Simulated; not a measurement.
The system is Al wire along [111], 7 atoms a period.

The cell holds 7 atoms: 7 Al. Cell: a = 9.657 Å, b = 10.099 Å, c = 6.155 Å, α = 90.0°, β = 90.0°, γ = 90.0°. Vacuum lies along a and b. The structure's axis is c.

```xyz
7
Lattice="9.6570 0.0000 0.0000 0.0000 10.0990 0.0000 0.0000 0.0000 6.1551" Properties=species:S:1:pos:R:3
Al    4.8284    5.0493    0.0000
Al    3.4039    4.2298    2.0788
Al    4.8284    6.6953    2.0851
Al    6.2528    4.2298    2.0788
Al    3.4039    5.8688    4.0763
Al    4.8284    3.4033    4.0700
Al    6.2528    5.8688    4.0763
```

Method: DFT PBE, plane waves, PAW; bands of a perfect wire; PAW set soft_1. Run with cutoff 420 eV, 1×1×13 k-mesh, smearing width 0.05 eV, PAW set soft 1.

Q: What does the calculation give for the electronic bands?

The cell holds 21 valence electrons, an odd number, so without spin polarisation at least one band is left partly filled and the system must be a metal. Of the bands kept, 2 cross the Fermi level on this path.

Electronic bands along the path, in eV, zero at the Fermi level:

```tsv
point	band 7	band 8	band 9	band 10	band 11	band 12	band 13	band 14
Γ	-1.91	-1.47	-0.88	-0.87	-0.72	-0.71	0.80	1.33
halfway	-2.51	-1.37	-1.33	-1.31	0.50	0.55	0.55	1.41
Z	-1.67	-1.30	-1.27	-0.82	0.16	0.54	0.59	0.92
```

The run (SCF, bands and DOS, PBE, Al, 7 atoms, k-mesh 1×1×13, cutoff 420 eV) took 16 s on 4 threads of Arm Neoverse N1, shared host.

[Logs are printed without paths, hosts, clocks, repeated set-up lines and the standing remarks that a program may print on its own settings, such as how far it seeks lower states.]

[Hosts, paths, dates, database ids (printed as entryN), source tags and the programs' standing remarks are cut or masked in the printed files.]
